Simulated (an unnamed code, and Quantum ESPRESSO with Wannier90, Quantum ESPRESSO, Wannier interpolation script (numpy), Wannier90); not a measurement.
## free-standing square Ir monolayer, spacing 2.603 A in the unnamed code and in Quantum ESPRESSO with Wannier90

The same cell of free-standing square Ir monolayer, spacing 2.603 A goes through two programs. Which numbers are robust?

Method: PBE, plane waves, spinors with spin–orbit coupling; Wannier interpolation, in the unnamed code, and Quantum ESPRESSO with Wannier90.

This is a report of a sequence of runs, with most program output left out.

## (1) The structure

The cell holds 1 atom: 1 Ir. Its edges and angles: a = 2.603 Å, b = 2.603 Å, c = 14.000 Å, α = 90.0°, β = 90.0°, γ = 90.0°. model lattice. Vacuum lies along c.

 

## (2) Self-consistent run, the unnamed code

Anomalous and spin Hall currents need spin–orbit coupling here, so the states are spinors from the start. The run fixes the density and the energy scale for the windows of the Wannier step. With the coupling on, the direction of the moments lowers the symmetry and decides which components may be finite. A path through the zone is solved too, as a test for the model.

Starting order: parallel moments, majority spin along (0.00, 0.00, 1.00).

input.yaml

```yaml
crystal:
  lattice:
    - [2.603, 0.0, 0.0]
    - [0.0, 2.603, 0.0]
    - [0.0, 0.0, 14.0]
  atoms:
    - { symbol: Ir, position: [0.0, 0.0, 0.5], spin: 1.0, spin_axis: [0.0, 0.0, 1.0] }
kpoints:
  mp_grid: { grid: [8, 8, 1] }
  band_path:
    path: [[0.0, 0.0, 0.0], [0.0, 0.5, 0.0], [0.5, 0.5, 0.0], [0.0, 0.0, 0.0]]
    npoints: 15
scf:
  occupations: { method: fermi_dirac, width: 0.05 }
  n_extra_bands: 11
  max_iter: 120
hamiltonian:
  xc: pbe
  pseudopotentials: { kind: nc_fr }
magnetization:
  noncollinear: true
  spin_orbit: true
basis:
  ecutwfc: 740.0
output:
  write_bands: true
  eigenvalues: true
checkpoint:
  write: ck
```

Run with:

```bash
> dft run input.yaml --threads 2 --pin off --max-ram 6144MiB --backend cpu --events-out ev --progress --plain --runs-dir out
```

It took 34 s on 2 threads of Arm Neoverse V2, shared host; peak memory 0.58 GiB; 67 s of CPU time.

This step gave:

```
Fermi energy  : -1.206 eV
magnetization : 0.4186 μB
```

The run ends ferromagnetic, in the typed pattern.

The cutoff lies under the one recommended for these potentials, to save time; total energies need not be converged at it.

## (3) Wannier functions

The dense sums are done on a tight-binding model made from this coarse mesh. The frozen window covers the Fermi energy, where the model has to be best; the outer window reaches high to give the trial orbitals states to project on.

Trial orbitals: Ir 6s, Ir 6p and Ir 5d (18 spinor functions). The windows are counted from the Fermi energy of the run before: outer to 38.0 eV above it, frozen to 3.0 eV.

input.yaml, the sections that differ from step 2:

```yaml
kpoints:
  mp_grid: { grid: [8, 8, 1] }
checkpoint:
  read: ck
  post_process_only: true
output:
  wannier:
    kmesh: [5, 5, 1]
    projections:
      - { species: Ir, l: s, shell: 6 }
      - { species: Ir, l: p, shell: 6 }
      - { species: Ir, l: d, shell: 5 }
    seedname: w
    disentanglement: { window: [-8.17, 36.79], frozen_window: [-8.17, 1.79] }
# crystal, scf, hamiltonian, magnetization, basis: as in step 2
```

Elapsed: 86 s, on 2 threads; peak memory 0.75 GiB; 2.8 min of CPU time.

The run wrote the overlaps, projections and energies for the next step.

## (4) Sums over the zone

Now the model is summed over the zone. Several meshes show the convergence; the finer ones use the symmetry of the state to skip equivalent points.

A script picks the subspace from the projections, lowers the spread by a short descent, and takes spin and orbital operators from the orthonormalised projections. Pairs of states closer than 0.02 eV are damped in the spin and orbital sums (the key broadening serves the optics alone). Meshes are rounded to multiples of the Wannier mesh, and the results are averaged over the point group, which imposes its zeros and equalities. The tops of the windows are set anew from the energies on the Wannier mesh. The cell holds 14.0 Å along the normal, vacuum included. Logs give S/cm of that cell; tables and results give the sheet's conductance, and components with a current or field along the normal have no meaning. The axis is that of the majority spin, which the programs print as a positive magnetization.

berry.in

```
seed = w
model = projections
fermi_energy = -1.20552
temperature = 200
threads = 2
electrons = 9
moments = 0.000 0.000 0.323
meshes = 65 65 1  135 135 1  200 200 1
reduce_mesh = true
outer_window = -8.17 36.76
frozen_window = -8.17 1.79
subspace_iterations = 15
spread_steps = 150
start = atomic
broadening = 0.2
plane = -0.5 -0.5 -0.0  1 0 0  0 1 0
plane_points = 61
node_window = 0.2
node_mesh = 14
tight_binding_limit = true
bands_file = bands.tsv
path = 0 0 0  0 0.5 0  0.5 0.5 0  0 0 0
check_window = 1.5
```

Run with:

```bash
> python berry.py berry.in
```

Run time: 6.9 s. Hardware: 2 threads; peak memory 0.2 GiB.

Counting electrons on the dense mesh moves the Fermi energy by -60 meV from the typed one; the mesh and smearing of the self-consistent run and the miss of the model all enter. All sums of the script use the moved value.

The model follows the run's bands within 1.5 eV of the Fermi energy to 17 meV r.m.s. and 87 meV at worst, inside the 50 and 400 meV that were set as limits.

On the meshes from coarse to fine the Hall conductance at 200 K reads -1.185, -1.177 and -1.186 e²/h. The last step changes it by under 1 %, so at the Fermi energy the sum has settled for this model.

On the meshes from coarse to fine the spin Hall component z:xy at 200 K reads 0.374, 0.373 and 0.371 (hbar/e) e²/h. The last step changes it by under 1 %, so at the Fermi energy the sum has settled for this model.

T = 200 K, mesh [200, 200, 1]. Table of anomalous Hall conductivity, xy by shift of the Fermi energy, zero at the neutral filling:

```
shift of the Fermi energy (eV)  anomalous Hall conductivity, xy (e²/h)
                         -1.50                                  -0.128
                         -1.40                                  -0.232
                         -1.30                                   -0.54
                         -1.20                                  -0.382
                         -1.10                                  -0.184
                         -1.00                                   -0.86
                         -0.90                                   -0.41
                         -0.80                                   0.068
                         -0.65                                   0.941
                         -0.55                                   0.973
                         -0.45                                    1.08
                         -0.35                                   0.955
                         -0.25                                   0.314
                         -0.15                                    -0.4
                         -0.05                                   -1.01
                          0.00                                   -1.19
                          0.05                                   -1.19
                          0.15                                  -0.862
                          0.25                                  -0.328
                          0.35                                   0.314
                          0.45                                   0.635
                          0.55                                   0.359
                          0.65                                   0.267
                          0.80                                   0.865
                          0.90                                   0.245
                          1.00                                  -0.061
                          1.10                                   0.072
                          1.20                                   0.072
                          1.30                                   0.069
                          1.40                                    0.09
                          1.50                                   0.286
```

T = 200 K, mesh [200, 200, 1]. Spin Hall conductivity, z:xy against shift of the Fermi energy, zero at the neutral filling:

shift of the Fermi energy (eV), spin Hall conductivity, z:xy ((hbar/e) e²/h) and a bar from the least value:
```
    -1.50       0.85 ############
    -1.35       0.91 #############
    -1.20       0.98 ##############
    -1.05       1.45 ########################
    -0.95       1.65 ###########################
    -0.80       1.78 ##############################
    -0.65       1.67 ############################
    -0.50       1.24 ###################
    -0.35       1.08 ################
    -0.20       0.76 ##########
    -0.05       0.41 ###
     0.00       0.37 ##
     0.05       0.42 ###
     0.20       0.72 #########
     0.35       0.71 #########
     0.50       0.53 ######
     0.65       0.47 ####
     0.80       1.03 ###############
     0.95       0.40 ###
     1.05       0.35 ##
     1.20       0.26 
     1.35       0.25 
     1.50       0.37 ##
```

## (5) SCF on spinors, Quantum ESPRESSO

The second program starts from the same cell and the same pattern of moments (typed as fractions of the valence charge, somewhat larger).

Starting order: parallel moments, majority spin along (0.00, 0.00, 1.00).

scf.in

```
&control
  calculation = 'scf', prefix = 'w', outdir = './tmp', pseudo_dir = './pseudo'
/
&system
  ibrav = 0, nat = 1, ntyp = 1
  ecutwfc = 58
  occupations = 'smearing', smearing = 'fd', degauss = 0.003675
  nbnd = 29
  noncolin = .true., lspinorb = .true.
  starting_magnetization(1) = 0.088, angle1(1) = 0.0000, angle2(1) = 0.0000
/
&electrons
  conv_thr = 1e-09, mixing_beta = 0.4, mixing_mode = 'plain', electron_maxstep = 100
/
CELL_PARAMETERS angstrom
 2.60300000 0.00000000 0.00000000
 0.00000000 2.60300000 0.00000000
 0.00000000 0.00000000 14.00000000
ATOMIC_SPECIES
 Ir 1.0 Ir.upf
ATOMIC_POSITIONS crystal
 Ir 0.00000000 0.00000000 0.50000000
K_POINTS automatic
 8 8 1 0 0 0
```

Run with:

```bash
> OMP_NUM_THREADS=1 mpirun -n 2 pw.x -nk 2 -in scf.in > scf.out
```

Numbers from this step:

| Quantity | Value |
| --- | --- |
| Fermi energy | -1.216 eV |
| magnetization | 0, 0, 0.41 μB |
| absolute magnetization | 0.43 μB |

The run ends ferromagnetic, in the typed pattern.

## (6) States on the Wannier mesh

This interface needs every point of a uniform mesh, without symmetry, and many empty states for the outer window.

nscf.in

```
&control
  calculation = 'nscf', prefix = 'w', outdir = './tmp', pseudo_dir = './pseudo', verbosity = 'low'
/
&system
  ibrav = 0, nat = 1, ntyp = 1
  ecutwfc = 58
  occupations = 'smearing', smearing = 'fd', degauss = 0.003675
  nbnd = 89
  noncolin = .true., lspinorb = .true.
  starting_magnetization(1) = 0.088, angle1(1) = 0.0000, angle2(1) = 0.0000
  nosym = .true., noinv = .true.
/
&electrons
  conv_thr = 1e-09, mixing_beta = 0.4, mixing_mode = 'plain', electron_maxstep = 100, diago_full_acc = .true.
/
CELL_PARAMETERS angstrom
 2.60300000 0.00000000 0.00000000
 0.00000000 2.60300000 0.00000000
 0.00000000 0.00000000 14.00000000
ATOMIC_SPECIES
 Ir 1.0 Ir.upf
ATOMIC_POSITIONS crystal
 Ir 0.00000000 0.00000000 0.50000000
K_POINTS crystal
25
 0.0000000000 0.0000000000 0.0000000000 0.04000000
 0.0000000000 0.2000000000 0.0000000000 0.04000000
 0.0000000000 0.4000000000 0.0000000000 0.04000000
 ... (the rest of the uniform mesh)
```

Run with:

```bash
> OMP_NUM_THREADS=1 mpirun -n 2 pw.x -nk 2 -in nscf.in > nscf.out
```

## (7) Overlaps, projections and spin matrices

Overlaps between neighbouring points give spreads and the position operator; the spin matrices serve the spin current.

pw2wan.in

```
&inputpp
  outdir = './tmp', prefix = 'w', seedname = 'w'
  write_mmn = .true., write_amn = .true., write_spn = .true., spn_formatted = .true.
/
```

Run with:

```bash
> OMP_NUM_THREADS=1 mpirun -n 2 pw2wannier90.x -in pw2wan.in > pw2wannier90.out
```

## (8) Wannier90

The subspace is chosen for smoothness across the zone with the frozen states kept; with no localisation steps the functions are the projections of the trial orbitals on that subspace.

w.win

```
num_wann = 18
num_bands = 81
exclude_bands = 1-8
dis_win_max = 28.17
dis_froz_max = 1.78
dis_num_iter = 40
dis_conv_tol = 1e-7
dis_mix_ratio = 0.8
num_iter = 0
conv_tol = 1e-6
conv_window = 4
num_print_cycles = 50
guiding_centres = true
spinors = true
spn_formatted = true
write_u_matrices = true
begin projections
f=0.000000,0.000000,0.500000:s;p;d
end projections
begin unit_cell_cart
ang
 2.60300000 0.00000000 0.00000000
 0.00000000 2.60300000 0.00000000
 0.00000000 0.00000000 14.00000000
end unit_cell_cart
begin atoms_frac
Ir 0.00000000 0.00000000 0.50000000
end atoms_frac
mp_grid = 5 5 1
begin kpoints
 0.0000000000 0.0000000000 0.0000000000
 0.0000000000 0.2000000000 0.0000000000
 0.0000000000 0.4000000000 0.0000000000
 ... (the rest of the uniform mesh)
end kpoints
```

Run with:

```bash
> OMP_NUM_THREADS=1 mpirun -n 2 wannier90.x w > wannier90.out
```

Wannier90's subspace iteration was stopped at its cap, which is common practice; the check of the interpolation is the first test of the model.

Read from the output:

- gauge-invariant spread: 17.46 Å²
- diagonal spread: 0.01198 Å²
- off-diagonal spread: 10.50 Å²
- total spread: 27.97 Å²

Interpolated by postw90 (geninterp) along a path through the zone, the model misses the run's bands near the Fermi energy by 36 meV r.m.s. (386 meV at most).

## (9) Interpolation on dense meshes

The same sums are made on Wannier90's model.

A script takes Wannier90's subspace and gauge as they are, with no iterations of its own, and reads the exact spin matrices. Pairs of states closer than 0.02 eV are damped in the spin and orbital sums (the key broadening serves the optics alone). Meshes are rounded to multiples of the Wannier mesh, and the results are averaged over the point group, which imposes its zeros and equalities. The cell holds 14.0 Å along the normal, vacuum included. Logs give S/cm of that cell; tables and results give the sheet's conductance, and components with a current or field along the normal have no meaning. The axis is that of the majority spin, which the programs print as a positive magnetization.

berry.in

```
seed = w
model = wannier90
reduce_mesh = true
fermi_energy = -1.21594
temperature = 200
threads = 2
electrons = 9
moments = -0.000 0.000 0.347
meshes = 65 65 1  135 135 1  200 200 1
outer_window = -8.23 28.17
frozen_window = -8.23 1.78
broadening = 0.05
plane = -0.5 -0.5 -0.0  1 0 0  0 1 0
plane_points = 61
node_window = 0.2
node_mesh = 14
```

Run with:

```bash
> python berry.py berry.in
```

Wall time 5.1 s (2 threads); peak memory 0.13 GiB.

Counting electrons on the dense mesh moves the Fermi energy by -69 meV from the typed one; the mesh and smearing of the self-consistent run and the miss of the model all enter. All sums of the script use the moved value.

The model follows the run's bands within 1.5 eV of the Fermi energy to 36 meV r.m.s. and 386 meV at worst, inside the 50 and 400 meV that were set as limits.

On the meshes from coarse to fine the Hall conductance at 200 K reads -1.167, -1.156 and -1.163 e²/h. The last step changes it by under 1 %, so at the Fermi energy the sum has settled for this model.

On the meshes from coarse to fine the spin Hall component z:xy at 200 K reads 0.355, 0.357 and 0.357 (hbar/e) e²/h. The last step changes it by under 1 %, so at the Fermi energy the sum has settled for this model.

## (10) Side by side

Potentials: norm-conserving in the unnamed code, norm-conserving in Quantum ESPRESSO (the same PseudoDojo files). Cutoffs 740 and 789.1 eV, self-consistent meshes 8×8×1 and 8×8×1, smearing 0.05 and 0.05 eV.

```
                                              quantity  unnamed  Quantum ESPRESSO
                          Hall conductivity, xy (e²/h)   -1.186            -1.163
                        Nernst conductivity, xy (nA/K)    0.358             0.371
                spin Hall conductivity ((hbar/e) e²/h)    0.371             0.357
miss along the path near the Fermi energy, r.m.s. (eV)  0.01735            0.0364
```

The runs together. The anomalous Hall conductivity by shift of the Fermi energy, zero at the neutral filling:

```
shift of the Fermi energy (eV)  unnamed (e²/h)  Quantum ESPRESSO (e²/h)
                         -1.50         -0.128                   -0.125
                         -1.40         -0.232                   -0.189
                         -1.35         -0.376                   -0.305
                         -1.25         -0.574                   -0.584
                         -1.20         -0.382                   -0.482
                         -1.10         -0.184                   -0.139
                         -1.00          -0.86                   -0.838
                         -0.95         -0.532                   -0.711
                         -0.85         -0.212                   -0.335
                         -0.75           0.45                    0.259
                         -0.70          0.746                    0.593
                         -0.60          0.974                    0.889
                         -0.55          0.973                    0.978
                         -0.45           1.08                     1.32
                         -0.35          0.955                     1.14
                         -0.30          0.709                    0.783
                         -0.20         -0.054                   -0.027
                         -0.10         -0.725                   -0.697
                         -0.05          -1.01                   -0.981
                          0.00          -1.19                    -1.16
                          0.05          -1.19                    -1.17
                          0.10          -1.06                    -1.05
                          0.20         -0.605                   -0.639
                          0.30         -0.022                   -0.094
                          0.35          0.314                    0.233
                          0.45          0.635                    0.628
                          0.55          0.359                    0.401
                          0.60          0.255                    0.261
                          0.70          0.358                    0.324
                          0.75          0.566                    0.514
                          0.85           0.66                    0.659
                          0.95           0.09                    0.096
                          1.00         -0.061                   -0.002
                          1.10          0.072                     0.06
                          1.20          0.072                    0.072
                          1.25          0.069                    0.068
                          1.35          0.074                     0.07
                          1.40           0.09                     0.08
                          1.50          0.286                    0.197
```

## (11) A check by hand

The log gives -321.7 S/cm for a cell 14.00 Å high. A sheet's conductance is that value times the height: -321.7 S/cm × 14.00×10⁻⁸ cm = -4.504×10⁻⁵ S. One quantum is e²/h = 3.874×10⁻⁵ S, so the sheet carries -1.163 e²/h, whatever the vacuum.

## (12) Results

```json
{
 "Hall conductivity, xy, the unnamed code": "-1.186 e²/h",
 "Hall conductivity, xy, Quantum ESPRESSO": "-1.163 e²/h",
 "spin Hall conductivity, the unnamed code": "0.371 (hbar/e) e²/h",
 "spin Hall conductivity, Quantum ESPRESSO": "0.357 (hbar/e) e²/h"
}
```

The Hall conductivities, -1.19 and -1.16, differ by 1.9 % of the larger. The spin Hall conductivities, 0.371 and 0.357, differ by 3.8 % of the larger. A shift of the Fermi energy by ±0.1 eV moves the largest component of the unnamed-code model between -1.19 and -0.725 e²/h. Leaving out the off-diagonal position elements (the tight-binding limit) moves the Hall vector by 1.5 %. Over the scan the two curves (xy) lie furthest apart at a shift of -0.45 eV (1.08 against 1.32), which is 18 % of the larger curve's peak. Both models are summed by one script on like meshes, so this tests the states and the Wannier functions, not the sum. The spin operators differ too: projected for the unnamed code, exact for Quantum ESPRESSO. The self-consistent runs give net moments of 0.42 and 0.41 μB a cell. In the results only the spin Hall component with the spin along the moments is given; where spin–orbit splittings are small, it also hangs on the damping of close pairs (0.02 eV here). Only the intrinsic part is computed; wherever there are carriers, scattering adds side-jump and skew parts of either sign. The typed magnetic state was kept; it was not shown to be the lowest, and a real sample may order otherwise. The atoms were not relaxed.

[Logs and program files are shortened in this print: banners, set-up blocks, solver, clock and traceback lines can be left out without a mark of their own.]

[Logs are printed without paths, hosts, clocks, repeated set-up lines and the standing remarks that a program may print on its own settings, such as how far it seeks lower states.]

[Hosts, paths, dates, database ids (printed as entryN), source tags and the programs' standing remarks are cut or masked in the printed files.]

[Where a cell is said to come from a database of computed structures, the database is the Materials Project.]

[Lattice constants of own cells that a recipe calls measured were typed without a cited source.]

[This study's Quantum ESPRESSO runs used version 7.5.]
